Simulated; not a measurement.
# Bi on Au(111), bridge start, 2x2 cell: photoemission fingerprints, part 4 of 4

What would XPS and UPS show for Bi on Au(111), bridge start, 2x2 cell?

DFT, PBE, plane-wave PAW, scalar-relativistic; PAW set soft_1 (the session's first sound run).

So far, work function, upper face (eV): step 2 (the clean face, PBE) 5.26; step 3 (relaxation, PBE) 3.98; step 4 (layer-resolved bands, DOS and potential, PBE) 3.98; step 5 (with spin–orbit coupling, PBE spin-orbit) 3.95.

**7. Z+1 stand-in on atom 3**

System of this step: HgBiAu15. The cell holds 17 atoms: 1 Bi, 15 Au and 1 Hg. Its edges and angles: a = 5.883 Å, b = 5.883 Å, c = 24.355 Å, α = 90.0°, β = 90.0°, γ = 60.0°. It derives from Au. Regions: ad, 1 atom (1 Bi); L1, 4 atoms (3 Au and 1 Hg); L2, 4 atoms (4 Au); L3, 4 atoms (4 Au); rest, 4 atoms (4 Au). Vacuum lies along c.

An atom with a screened core hole acts much like the next element, so total energies with that element on different sites give core-level shifts.

input.yaml reads:

```yaml
crystal:
  lattice:
    - [5.8831284195, 0.0, 0.0]
    - [2.9415642097, 5.094938665, 0.0]
    - [0.0, 0.0, 24.3553313595]
  atoms:
    - { symbol: Bi, position: [0.1670100332, 0.1659905071, 0.6913579831] }
    - { symbol: Au, position: [-0.0048470463, -0.0087569047, 0.6047798782] }
    - { symbol: Hg, position: [0.5136161245, -0.0087563789, 0.6047807229] }
    - { symbol: Au, position: [-0.0051248099, 0.5102622089, 0.6045604681] }
    - { symbol: Au, position: [0.5014078229, 0.4971989414, 0.6041393077] }
    - { symbol: Au, position: [0.8342308823, 0.331782864, 0.5043991807] }
    - { symbol: Au, position: [0.3339947417, 0.331782785, 0.5043992166] }
    - { symbol: Au, position: [0.8340412562, 0.8319261589, 0.5054576659] }
    - { symbol: Au, position: [0.3339613322, 0.8320863394, 0.5044421134] }
    - { symbol: Au, position: [0.166666667, 0.166666667, 0.40655481] }
    - { symbol: Au, position: [0.666666667, 0.166666667, 0.40655481] }
    - { symbol: Au, position: [0.166666667, 0.666666667, 0.40655481] }
    - { symbol: Au, position: [0.666666667, 0.666666667, 0.40655481] }
    - { symbol: Au, position: [0.0, 0.0, 0.307940791] }
    - { symbol: Au, position: [0.5, 0.0, 0.307940791] }
    - { symbol: Au, position: [0.0, 0.5, 0.307940791] }
    - { symbol: Au, position: [0.5, 0.5, 0.307940791] }
kpoints:
  mp_grid: { grid: [6, 6, 1] }
scf:
  occupations: { method: fermi_dirac, width: 0.05 }
  n_extra_bands: 16
hamiltonian:
  xc: pbe
  pseudopotentials: { kind: paw, paw: { folder: soft_1 } }
output:
  forces: true
  write_potential: true
  volumetric_format: []
efield:
  axis: 3
  dipole_correction: true
```

The run is started by

```console
$ dft run input.yaml --threads 8 --pin off --max-ram 40960MiB --backend cuda --events-out ev --progress --plain --runs-dir out
```

Numbers of over 12 decimals in the logs are rounded to 6 here.

Output:

```text
[...]
Crystal: 17 atoms, lattice volume = 730.031 Å³
Basis set: ecut = 420 eV, 14145 PW (Γ), exchange–correlation on 80×80×360 points (8 copies of the dense FFT grid, shifted against one another)
Bands: 176, of which v1, the nominal top of the filled ones, is band 160 counted from 1 (159 counted from 0)
Symmetry: 1 space group operations
[...]
k-points: 20 of 36 (time reversal used)
[...]
SCF iter   1: F=—  HF=-223484.046051 eV  |F-HF|=—  |Δ(HF+E_count)|=         —  Δρ=4.01e-2  dr2=1.50e1  ethr=3.10e-3  p=-0.000 e·Å  D=-1.55e-7 V/Å  ΔV_dip=0.00 eV  dr2_dipole=8.23e-2  V_vac-E_F(+/−)=4.18/4.18 eV  ⟨swp⟩=6.2  Hψ=13649  notcnv=0  defer=19
[...]
SCF iter   5: F=—  HF=-223480.273286 eV  |F-HF|=—  |Δ(HF+E_count)|=   7.95e-4  Δρ=5.03e-4  dr2=1.58e-3  ethr=1.25e-5  p=0.206 e·Å  D=5.11e-2 V/Å  ΔV_dip=-1.24 eV  dr2_dipole=3.80e-6  V_vac-E_F(+/−)=3.89/5.14 eV  ⟨swp⟩=2.1  Hψ=5148  notcnv=0  defer=121
[...]
SCF 1 converged in 10 iterations: F = -223480.272198 eV  dr2 = 3.75e-8
[...]
SCF converged after 10 iterations
[...]
```

Elapsed: 3.1 s, on 1 × NVIDIA GB200 with 8 threads of Arm Neoverse V2, shared host; peak memory 1.5 GiB; 9.6 s of CPU time.

This step gave:

```
free energy             : -223480.2722 eV
energy at zero smearing : -223480.2459 eV
smearing term TS        : 0.05268 eV
Fermi energy            : 5.541 eV
symmetry operations     : 1
```

**8. Z+1 stand-in on atom 4**

System of this step: HgBiAu15. The cell holds 17 atoms: 1 Bi, 15 Au and 1 Hg. Cell: a = 5.883 Å, b = 5.883 Å, c = 24.355 Å, α = 90.0°, β = 90.0°, γ = 60.0°. It derives from Au. Regions: ad, 1 atom (1 Bi); L1, 4 atoms (3 Au and 1 Hg); L2, 4 atoms (4 Au); L3, 4 atoms (4 Au); rest, 4 atoms (4 Au). Vacuum lies along c.

The same swap on atom 4.

input.yaml: that of step 7 with these lines changed.

```diff
@@ -8,4 +8,4 @@
     - { symbol: Au, position: [-0.0048470463, -0.0087569047, 0.6047798782] }
-    - { symbol: Hg, position: [0.5136161245, -0.0087563789, 0.6047807229] }
-    - { symbol: Au, position: [-0.0051248099, 0.5102622089, 0.6045604681] }
+    - { symbol: Au, position: [0.5136161245, -0.0087563789, 0.6047807229] }
+    - { symbol: Hg, position: [-0.0051248099, 0.5102622089, 0.6045604681] }
     - { symbol: Au, position: [0.5014078229, 0.4971989414, 0.6041393077] }
```

Output:

```text
[...]
SCF 1 converged in 10 iterations: F = -223480.267709 eV  dr2 = 3.70e-8
[...]
SCF converged after 10 iterations
[...]
```

The job ended after 2.7 s (1 × NVIDIA GB200 with 8 threads; peak memory 1.6 GiB; 6.9 s of CPU time).

Numbers from this step:

* free energy: -223480.2677 eV
* energy at zero smearing: -223480.2414 eV
* smearing term TS: 0.05256 eV
* Fermi energy: 5.540 eV
* symmetry operations: 2

**9. Z+1 stand-in on atom 10**

System of this step: HgBiAu15. The cell holds 17 atoms: 1 Bi, 15 Au and 1 Hg. Cell: a = 5.883 Å, b = 5.883 Å, c = 24.355 Å, α = 90.0°, β = 90.0°, γ = 60.0°. It derives from Au. Regions: ad, 1 atom (1 Bi); L1, 4 atoms (4 Au); L2, 4 atoms (4 Au); L3, 4 atoms (1 Hg and 3 Au); rest, 4 atoms (4 Au). Vacuum lies along c.

The same swap on atom 10.

input.yaml: that of step 8 with these lines changed.

```diff
@@ -9,3 +9,3 @@
     - { symbol: Au, position: [0.5136161245, -0.0087563789, 0.6047807229] }
-    - { symbol: Hg, position: [-0.0051248099, 0.5102622089, 0.6045604681] }
+    - { symbol: Au, position: [-0.0051248099, 0.5102622089, 0.6045604681] }
     - { symbol: Au, position: [0.5014078229, 0.4971989414, 0.6041393077] }
@@ -15,3 +15,3 @@
     - { symbol: Au, position: [0.3339613322, 0.8320863394, 0.5044421134] }
-    - { symbol: Au, position: [0.166666667, 0.166666667, 0.40655481] }
+    - { symbol: Hg, position: [0.166666667, 0.166666667, 0.40655481] }
     - { symbol: Au, position: [0.666666667, 0.166666667, 0.40655481] }
```

Output:

```text
[...]
SCF 1 converged in 10 iterations: F = -223480.291682 eV  dr2 = 6.93e-8
[...]
SCF converged after 10 iterations
[...]
```

Wall time 3.3 s (1 × NVIDIA GB200 with 8 threads); peak memory 1.6 GiB; 6.9 s of CPU time.

Numbers from this step:

- free energy: -223480.2917 eV
- energy at zero smearing: -223480.2659 eV
- smearing term TS: 0.05153 eV
- Fermi energy: 5.501 eV

**10. Shifts from the Z+1 runs**

An atom with a screened core hole acts like the next element, so the difference of two such total energies is the shift between the two sites; positive is more bound. Shifts count from the last listed atom of each element.

| atom | region | replaced by | shell meant | free energy (eV) | shift (eV) |
| --- | --- | --- | --- | --- | --- |
| Au3 | layer 1 | Hg | 4f | -223480.272 | +0.02 |
| Au4 | layer 1 | Hg | 4f | -223480.268 | +0.02 |
| Au10 | layer 3 | Hg | 4f | -223480.292 | +0.00 |

The stand-in's nearest image is 5.9 Å away. The method gives no absolute levels and the same shift for every shell of an atom.

**11. Outcome**

- work function: 3.98 eV (other face 5.22 eV)
- change from the clean face: -1.28 eV
- Au 5d centre of the filled part above −10 eV, from the plotted curve, layer 3: -3.83 eV
- Au 5d centre of the filled part above −10 eV, from the plotted curve, layer 1: -3.75 eV
- Au core shifts among the listed atoms, from the last listed one: +0.00 to +0.02 eV

The Fermi level of Bi on Au(111), bridge start, 2x2 cell lies 3.98 eV (other face 5.22 eV) below the vacuum, a change of -1.28 eV from the clean face. The sign fits the charge transfer: Bi is less electronegative than the metal and gives charge to it, a dipole that lowers the barrier. Only the strongest levels a point were stored, too few to count surface states. The group slid 0.8 Å sideways from its starting site. After relaxation Bi1 stands 2.11 Å above the top layer, bonded to 3 Au atoms at 2.75 Å. The bare lower face differs from the lower face of the clean 1×1 slab by 0.03 eV, a measure of the error from mesh and slab. Core shifts by the Z+1 route: Au +0.00 to +0.02 eV. At 21.2 eV the valence spectrum has its highest listed peaks within 10.8 eV at 2.8 eV (Au 5d) and 4.0 eV (Au 5d). At 1486.7 eV the valence spectrum has its highest listed peaks within 13 eV at 2.8 eV (Au 5d) and 4.0 eV (Au 5d). The shell named is the one with most of the intensity, cross sections included, not always the one with most states there. With spin-orbit coupling on, the work function moves from 3.98 to 3.95 eV. Semilocal functionals put filled localised shells such as Bi 5d too near the top of the filled states. The slab's own atoms span 7.2 Å, so bulk bands appear as a few quantum-well levels, and states of the two faces can mix.

[Logs are printed without paths, hosts, clocks, repeated set-up lines and the standing remarks that a program may print on its own settings, such as how far it seeks lower states.]

[Hosts, paths, dates, database ids (printed as entryN), source tags and the programs' standing remarks are cut or masked in the printed files.]

[Maps of the electrostatic potential energy from the program leave out the sawtooth potential of an applied field or a dipole correction, so their vacuum need not be flat; work functions include it.]
